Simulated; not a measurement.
**Tc of CuAgW in the AlB2 type from its phonons**

Aim: the phonon-mediated transition temperature of CuAgW in the AlB2 type at ambient pressure, over a range of μ*. The cell shown first is a relaxed one, from steps not shown here.

Main program and level: unnamed code; DFT LDA, scalar-relativistic, plane waves, PAW; PAW set soft_1.

The structure was built from a prototype and need not be the compound's stable phase.

**1. The cell after earlier relaxation steps**

The structure is hexagonal, space group P-6m2 (No. 187). Conventional cell: a = 4.341 Å, b = 4.341 Å, c = 2.581 Å, α = 90.00°, β = 90.00°, γ = 120.00°. Nearest to W lie 2 W at 2.58 Å and 6 Cu at 2.82 Å and 6 Ag at 2.82 Å. Nearest to Cu lie 3 Ag at 2.51 Å and 2 Cu at 2.58 Å and 6 W at 2.82 Å. Nearest to Ag lie 3 Cu at 2.51 Å and 2 Ag at 2.58 Å and 6 W at 2.82 Å. Farther neighbours are not listed.

**2. Coupling and resistivity: q 3×3×3, k 6×6×9, scattering 8×8×12**

The run that gives the couplings also evaluates McMillan's and Allen and Dynes's formulas and, where asked, the Eliashberg equations, over a range of μ*.

The input, input.yaml:

```yaml
crystal:
  lattice:
    - [4.3411787984, 0.0, 0.0]
    - [-2.1705893992, 3.7595711218, 0.0]
    - [0.0, 0.0, 2.5811103205]
  atoms:
    - { symbol: W, position: [0.0, 0.0, 0.0] }
    - { symbol: Cu, position: [0.3333333333, 0.6666666667, 0.5] }
    - { symbol: Ag, position: [0.6666666667, 0.3333333333, 0.5] }
kpoints:
  mp_grid: { grid: [6, 6, 9] }
hamiltonian:
  xc: lda
  pseudopotentials: { kind: paw, paw: { folder: soft_1 }, xc_functional: pbe }
scf:
  occupations: { method: methfessel_paxton, width: 0.2 }
output:
  eigenvalues: true
phonons:
  method: dfpt
  qmesh: [3, 3, 3]
  temperatures: { t_max: 1000, t_step: 50 }
  qpath:
    path:
      - [[0.0, 0.0, 0.0], [0.5, 0.0, 0.0], [0.33333333, 0.33333333, 0.0], [0.0, 0.0, 0.0], [0.0, 0.0, 0.5], [0.5, 0.0, 0.5], [0.33333333, 0.33333333, 0.5], [0.0, 0.0, 0.5]]
      - [[0.5, 0.0, 0.5], [0.5, 0.0, 0.0]]
      - [[0.33333333, 0.33333333, 0.5], [0.33333333, 0.33333333, 0.0]]
    npoints: 10
  electrical_resistivity:
    mesh: [8, 8, 12]
    temperatures: [20.0, 50.0, 77.0, 100.0, 150.0, 200.0, 300.0, 400.0, 600.0, 800.0]
  superconductivity: { mesh: [8, 8, 12] }
```

Command:

```
$ dft run input.yaml --threads 4 --pin off --max-ram 12288MiB --backend cpu --events-out ev --progress --plain --runs-dir out
```

Numbers of over 12 decimals in the logs are rounded to 6 here.

The program printed:

```text
Warning: phonons: the dynamical matrix that this run interpolates holds no multipole term above the dipole-dipole one, and a site of this crystal is no centre of inversion, so its interpolated transverse optical and acoustic branches and sound speeds can stay off near Gamma, and the density of states and the thermodynamics with them. What a run solves at a wave vector of phonons.qpoints, Gamma apart, where the deck admits one, is free of this, and under fd what a larger phonons.supercell samples
Engine: dft, aarch64-unknown-linux-gnu
Pseudopotentials: kind: paw
Pseudopotential: W, paw, valence charge 14, recommended cutoff 420 eV (normal), soft_1/W.paw
Pseudopotential: Cu, paw, valence charge 19, recommended cutoff 420 eV (normal), soft_1/Cu.paw
Pseudopotential: Ag, paw, valence charge 19, recommended cutoff 420 eV (normal), soft_1/Ag.paw
Functional definition: SPW92
  exchange = slater_x
  correlation = pw_c
Crystal: 3 atoms, lattice volume = 42.126 Å³
Basis set: ecut = 420 eV, 831 PW (Γ), exchange–correlation on 60×60×36 points (8 copies of the dense FFT grid, shifted against one another)
Bands: 32, of which v1, the nominal top of the filled ones, is band 26 counted from 1 (25 counted from 0)
Symmetry: 12 space group operations
k-points: 35 of 324 (time reversal used)
Non-local potential: W, projectors of the file, l = 0: 3, l = 1: 2, l = 2: 2, l = 3: 1
Non-local potential: Cu, projectors of the file, l = 0: 3, l = 1: 2, l = 2: 3, l = 3: 1
Non-local potential: Ag, projectors of the file, l = 0: 3, l = 1: 2, l = 2: 2, l = 3: 1
PAW form: soft (Blöchl's): semilocal exchange-correlation on the pseudo side does not see the compensation charge
PAW frozen core: W, regenerated for the run's functional, and the local potential with it (the file was generated under x = pbe(κ = 0.804, μ = 0.219515), c = pbe(β = 0.066725))
PAW frozen core: Cu, regenerated for the run's functional, and the local potential with it (the file was generated under x = pbe(κ = 0.804, μ = 0.219515), c = pbe(β = 0.066725))
PAW frozen core: Ag, regenerated for the run's functional, and the local potential with it (the file was generated under x = pbe(κ = 0.804, μ = 0.219515), c = pbe(β = 0.066725))
PAW one-centre angular grid: W, 590 points (default); XC on 64 Gauss nodes
PAW one-centre angular grid: Cu, 590 points (default); XC on 64 Gauss nodes
PAW one-centre angular grid: Ag, 590 points (default); XC on 64 Gauss nodes
Initial density: superposition of atomic densities (chi_scale 0.1, normalization cell, long waves kept (reshape's long-wave potential 0.00 eV rms))
Initial wavefunctions: pseudopotential atomic-orbital guess
Functional: x = slater, c = lda
SCF iter   1: F=—  HF=-24144.566896 eV  |F-HF|=—  |Δ(HF+E_count)|=         —  Δρ=1.62e-1  dr2=7.95e0  ethr=3.10e-3  ⟨swp⟩=4.3  Hψ=3626  notcnv=0
preconditioner: auto → none  [metal: Δε(μ)=0.074 eV  Ē_g=8.175 eV  σ=0.200 eV  W_gap=0.30  n_scr=8 (ndim 8)  ℏωp=30.3 eV  f_vac=0.000  D(μ)=2.48/eV (n_scr^D=26)  sad-step TF]
SCF iter   2: F=—  HF=-24143.386673 eV  |F-HF|=—  |Δ(HF+E_count)|=    1.18e0  S|Δr|=    0.00e0  Δρ=6.48e-2  dr2=1.68e0  ethr=3.10e-3  ⟨swp⟩=2.1  Hψ=2031  notcnv=0  defer=14
SCF iter   3: F=—  HF=-24142.942964 eV  |F-HF|=—  |Δ(HF+E_count)|=   4.44e-1  S|Δr|=    0.00e0  Δρ=2.84e-2  dr2=1.99e-1  ethr=3.10e-3  ⟨swp⟩=2.0  Hψ=1837  notcnv=0  defer=14
SCF iter   4: F=—  HF=-24142.900164 eV  |F-HF|=—  |Δ(HF+E_count)|=   4.28e-2  S|Δr|=    0.00e0  Δρ=3.23e-3  dr2=4.11e-3  ethr=3.82e-4  ⟨swp⟩=2.0  Hψ=1563  notcnv=0  defer=13
SCF iter   5: F=—  HF=-24142.900340 eV  |F-HF|=—  |Δ(HF+E_count)|=   1.76e-4  S|Δr|=    0.00e0  Δρ=9.88e-4  dr2=1.54e-4  ethr=7.90e-6  ⟨swp⟩=2.0  Hψ=1583  notcnv=0  defer=13
SCF iter   6: F=—  HF=-24142.900690 eV  |F-HF|=—  |Δ(HF+E_count)|=   3.49e-4  S|Δr|=    0.00e0  Δρ=4.58e-4  dr2=7.81e-5  ethr=2.96e-7  ⟨swp⟩=2.0  Hψ=2022  notcnv=0  defer=13
SCF iter   7: F=—  HF=-24142.900657 eV  |F-HF|=—  |Δ(HF+E_count)|=   3.24e-5  S|Δr|=    0.00e0  Δρ=4.17e-5  dr2=5.19e-7  ethr=1.50e-7  ⟨swp⟩=2.0  Hψ=1952  notcnv=0  defer=13
SCF iter   8: F=—  HF=-24142.900649 eV  |F-HF|=—  |Δ(HF+E_count)|=   7.65e-6  S|Δr|=    0.00e0  Δρ=5.88e-6  dr2=1.62e-8  ethr=9.97e-10  ⟨swp⟩=2.0  Hψ=1925  notcnv=0  defer=13
SCF iter   9: F=—  HF=-24142.900649 eV  |F-HF|=—  |Δ(HF+E_count)|=   6.40e-9  S|Δr|=    0.00e0  Δρ=9.19e-7  dr2=2.15e-10  ethr=3.12e-11  ⟨swp⟩=2.0  Hψ=1566  notcnv=0  defer=13
SCF iter  10: F=-24142.900649 eV  HF=-24142.900649 eV  |F-HF|=7.28e-12  |Δ(HF+E_count)|=  5.09e-11  S|Δr|=    0.00e0  Δρ=1.59e-7  dr2=6.83e-12  ethr=1.00e-12  ⟨swp⟩=6.0  Hψ=5041  notcnv=0
SCF 1 converged in 10 iterations: F = -24142.900649 eV  dr2 = 6.83e-12
  greatest PAW one-centre occupation: 1.001 electrons in one spin orbital (limit 2), on the Ag atom at site 2 (counted from 0), in its partial waves of l = 0
Initial density: read from a saved state, or passed on in memory by an earlier SCF of this step, an earlier step, the calling program or the single point that the run made first
[...]
eigensolver tolerance schedule: the retry pair's looser diagonalisation over-reported the residual by 154211.51 of it (diagonalisation noise at 2.10 of the residual, at the tolerance the schedule requests for it); recorded, not acted on — ethr = c·dr2/N_el stays at c = 1.0e-1
preconditioner: auto → none  [metal: Δε(μ)=0.048 eV  Ē_g=8.622 eV  σ=0.200 eV  W_gap=0.20  n_scr=8 (ndim 8)  ℏωp=30.3 eV  f_vac=0.000  D(μ)=2.49/eV (n_scr^D=26)]
[...]
SCF 2 converged in 3 iterations: F = -24142.900649 eV  dr2 = 7.26e-12
phonons: the bands overlap, so this run is a metal and interpolates without the dipole-dipole term. If the crystal is really an insulator or semiconductor, its LO-TO splitting is missing
NSCF: frozen V_eff on 35 k-points
WARN: eigensolver did not converge (k=16): 1 band(s) unlocked after 20 sweeps at ethr=1.35e-12 eV (storage-precision floor; scheduled 1.00e-12 eV) (lowest unlocked band 31, counted from 0; max residual 6.85e-5 eV among the unlocked bands, 6.85e-5 eV over every band; other slots of this pass that fall short are told together in one closing line; warning suppressed until the next SCF loop or pass starts)
NSCF: frozen V_eff on 65 k-points
[...]
150.00      1.3991e1              no      1.6579e1      1.6579e1      8.8134e0        1.5041e1          1.3839e1
    200.00      1.9783e1              no      2.3507e1      2.3507e1      1.2335e1        2.1066e1          1.9587e1
    300.00      3.0650e1              no      3.6466e1      3.6466e1      1.9019e1        3.2506e1          3.0381e1
    400.00      4.0783e1              no      4.8496e1      4.8496e1      2.5358e1        4.3276e1          4.0458e1
    600.00      5.9523e1              no      7.0642e1      7.0642e1      3.7286e1        6.3336e1          5.9097e1
    800.00      7.7098e1              no      9.1393e1      9.1393e1      4.8506e1        8.2207e1          7.6515e1
  mean free path at 20 K (of a tensor a third of its trace): 3751 nm by what each carries, 2320 by the Fermi surface alone
  Hall coefficient in a weak field at 20 K (a third of the trace): 9.616e-11 m³/C (how far it moves between the two finest meshes is not known); by each state's relaxation time: 8.849e-11 m³/C; by a constant relaxation time: 8.519e-11 m³/C
  mean free path at 50 K (of a tensor a third of its trace): 80.5 nm by what each carries, 56.2 by the Fermi surface alone
  Hall coefficient in a weak field at 50 K (a third of the trace): -6.144e-11 m³/C (how far it moves between the two finest meshes is not known); by each state's relaxation time: -4.679e-11 m³/C; by a constant relaxation time: 8.072e-11 m³/C
  mean free path at 77 K (of a tensor a third of its trace): 28.0 nm by what each carries, 21.1 by the Fermi surface alone
  Hall coefficient in a weak field at 77 K (a third of the trace): -7.972e-11 m³/C (how far it moves between the two finest meshes is not known); by each state's relaxation time: -5.961e-11 m³/C; by a constant relaxation time: 7.746e-11 m³/C
  mean free path at 100 K (of a tensor a third of its trace): 17.4 nm by what each carries, 13.5 by the Fermi surface alone
  Hall coefficient in a weak field at 100 K (a third of the trace): -7.905e-11 m³/C (how far it moves between the two finest meshes is not known); by each state's relaxation time: -5.881e-11 m³/C; by a constant relaxation time: 7.500e-11 m³/C
  mean free path at 150 K (of a tensor a third of its trace): 9.63 nm by what each carries, 7.64 by the Fermi surface alone
  Hall coefficient in a weak field at 150 K (a third of the trace): -7.514e-11 m³/C (how far it moves between the two finest meshes is not known); by each state's relaxation time: -5.556e-11 m³/C; by a constant relaxation time: 7.027e-11 m³/C
  mean free path at 200 K (of a tensor a third of its trace): 6.80 nm by what each carries, 5.41 by the Fermi surface alone
  Hall coefficient in a weak field at 200 K (a third of the trace): -7.359e-11 m³/C (how far it moves between the two finest meshes is not known); by each state's relaxation time: -5.468e-11 m³/C; by a constant relaxation time: 6.627e-11 m³/C
  mean free path at 300 K (of a tensor a third of its trace): 4.42 nm by what each carries, 3.50 by the Fermi surface alone
  Hall coefficient in a weak field at 300 K (a third of the trace): -7.225e-11 m³/C (how far it moves between the two finest meshes is not known); by each state's relaxation time: -5.460e-11 m³/C; by a constant relaxation time: 6.038e-11 m³/C
  mean free path at 400 K (of a tensor a third of its trace): 3.36 nm by what each carries, 2.63 by the Fermi surface alone
  Hall coefficient in a weak field at 400 K (a third of the trace): -7.040e-11 m³/C (how far it moves between the two finest meshes is not known); by each state's relaxation time: -5.388e-11 m³/C; by a constant relaxation time: 5.670e-11 m³/C
  mean free path at 600 K (of a tensor a third of its trace): 2.33 nm by what each carries, 1.80 by the Fermi surface alone
  Hall coefficient in a weak field at 600 K (a third of the trace): -6.466e-11 m³/C (how far it moves between the two finest meshes is not known); by each state's relaxation time: -5.003e-11 m³/C; by a constant relaxation time: 5.274e-11 m³/C
  mean free path at 800 K (of a tensor a third of its trace): 1.81 nm by what each carries, 1.39 by the Fermi surface alone
  Hall coefficient in a weak field at 800 K (a third of the trace): -5.870e-11 m³/C (how far it moves between the two finest meshes is not known); by each state's relaxation time: -4.552e-11 m³/C; by a constant relaxation time: 5.046e-11 m³/C
  the resistivity times a path that all electrons share, by the Fermi surface of the deck's mesh alone (a third of the trace): 1.041e-15 Ω·m²
  not converged in the mesh (λ; λ_tr; the resistivity at 20 K by 84.38 %; the resistivity at 50 K by 31.72 %; the resistivity at 77 K by 35.14 %; the resistivity at 100 K by 37.42 %; the resistivity at 150 K by 36.72 %; the resistivity at 200 K by 34.93 %; the resistivity at 300 K by 30.56 %; the resistivity at 400 K by 27.57 %; the resistivity at 600 K by 23.99 %; the resistivity at 800 K by 20.41 %): between neighb [...]
  vibrations of 27 cells: unjudged by the run; compare a larger repeat
  the changes of the potential over all sites missed a rigid shift's by 0.00 % (the site terms' by 0.01 %)
  at the force constants' own smearing the fine mesh and the k-points of their solves give squared frequencies that differ by 36.5 % of the larger at the most, at (0, 0, 0)
--- Superconductivity: potentials and phonons of a 3×3×3 supercell ---
           mesh         λ    ħω_log (meV)  μ* declared at (meV)
         8×8×12    0.4650          14.486               16.447
          4×4×6    1.6784          21.771               24.662
  λ by the species' shares of the modes' patterns: W 0.2568, Cu 0.1018, Ag 0.1063
  with the Fermi level up to 33.2 meV (the hardest mode) off, states and modes as they are: density of states 1.2802 to 2.5357 /eV of one spin and cell, λ 0.4581 to 0.5715
  transition temperature on the deck's mesh (K), isotropic and anisotropic, restricted to the Fermi surface (FSR) and over the full bandwidth (FBW), and the last with the density of states resolved in a narrower window:
        μ*   McMillan   Allen–Dynes      iso. FSR      iso. FBW    aniso. FSR    aniso. FBW  narrow window
      0.08      2.080         2.124         1.980         1.996         2.783         2.760          2.757
      0.10      1.506         1.535         1.396         1.403         2.186         2.166          2.164
      0.12      1.034         1.052         0.935         0.939         1.695         1.682          1.680
      0.13      0.836         0.850         0.747         0.751         1.487         1.477          1.475
      0.14      0.663         0.674         0.586         0.591         1.301         1.295          1.293
      0.16      0.389         0.395         0.339         0.344         0.993         0.993          0.992
      0.20      0.090         0.091    none_found    none_found         0.583         0.591          0.590
  none_found: no transition down to 0.1 K
  isotope coefficients −∂ln Tc/∂ln M under μ* = 0.13, the force constants as they are, of the isotropic transitions restricted to the Fermi surface and over the full bandwidth: W 0.242 and 0.249, Cu 0.024 and 0.025, Ag 0.038 and 0.039
  gaps at the Fermi level over the full bandwidth under μ* = 0.1, 0.542 K: 0.122 to 0.521 meV
  gaps at the Fermi level over the full bandwidth under μ* = 0.13, 0.369 K: 0.064 to 0.363 meV
  gaps at the Fermi level over the full bandwidth under μ* = 0.16, 0.248 K: 0.030 to 0.247 meV
  not converged in the mesh (λ, the transition temperature): between neighbouring meshes, the two finest first, λ moves by 260.96 % and the anisotropic transition temperature over the full bandwidth at μ* = 0.13 by 383.33 %; converged means that the two finest part by at most 2.00 % and 5.00 %
  vibrations of 27 cells: unjudged by the run; compare a larger repeat
  the changes of the potential over all sites missed a rigid shift's by 0.00 % (the site terms' by 0.01 %)
  at the force constants' own smearing the fine mesh and the k-points of their solves give squared frequencies that differ by 36.5 % of the larger at the most, at (0, 0, 0)
[key lines of the parts left out:]
SCF converged after 10 iterations
Free energy (F): -24142.900649 eV
Fermi energy:    20.368232 eV
```

Wall time 14 min (4 threads of Arm Neoverse V1, shared host); peak memory 5.8 GiB; 56 min of CPU time.

Reading the cycles: dr2 is the Hartree energy of the density residual (eV), the measure of convergence; HF is the Harris–Foulkes estimate of the energy, which meets the free energy F at convergence.

Numbers from this step:

```
volume per atom                                                                : 14.04 Å³/atom
metallic on mesh                                                               : yes
gap on the k-mesh                                                              : 0 eV
zero point energy                                                              : 0.08641 eV/cell
share of imaginary modes in the plain interpolation between solved wavevectors : 0
highest frequency, solved or plainly interpolated                              : 267 cm⁻¹
Debye temperature (second moment)                                              : 307 K
resistivity at 300 K                                                           : 30.65 μΩ cm, mean of the axes
coupling constant λ                                                            : 0.465
density of states at the Fermi level                                           : 1.321 states/eV a spin and cell
log mean phonon energy ħω_log                                                  : 14.49 meV
transport coupling constant λ_tr                                               : 0.4543, 0.4543, 0.7626 (xx, yy, zz)
Drude plasma energy                                                            : 3.769, 3.769, 6.55 eV (xx, yy, zz)
resistivity times mean free path                                               : 11.79, 11.79, 7.666 × 10⁻¹⁶ Ω m² (xx, yy, zz)
second-moment phonon energy ħω₂                                                : 16.45 meV
```

An empty cell: under 1 mK by a formula, or no transition down to the floor of the Eliashberg search. Transition temperatures:

```csv
μ*,McMillan Tc (K),Allen–Dynes Tc (K),isotropic Fermi-surface Tc (K),isotropic full bandwidth Tc (K),anisotropic Fermi-surface Tc (K),anisotropic full bandwidth Tc (K),anisotropic narrow window Tc (K)
0.08,2.08,2.12,1.98,2,2.78,2.76,2.76
0.1,1.51,1.54,1.4,1.4,2.19,2.17,2.16
0.12,1.03,1.05,0.935,0.939,1.7,1.68,1.68
0.13,0.836,0.85,0.747,0.751,1.49,1.48,1.47
0.14,0.663,0.674,0.586,0.591,1.3,1.29,1.29
0.16,0.389,0.395,0.339,0.344,0.993,0.993,0.992
0.2,0.0901,0.0913,-,-,0.583,0.591,0.59
```

(Part 1 of 2 ends here.)

[Logs are printed without paths, hosts, clocks, repeated set-up lines and the standing remarks that a program may print on its own settings, such as how far it seeks lower states.]

[Hosts, paths, dates, database ids (printed as entryN), source tags and the programs' standing remarks are cut or masked in the printed files.]
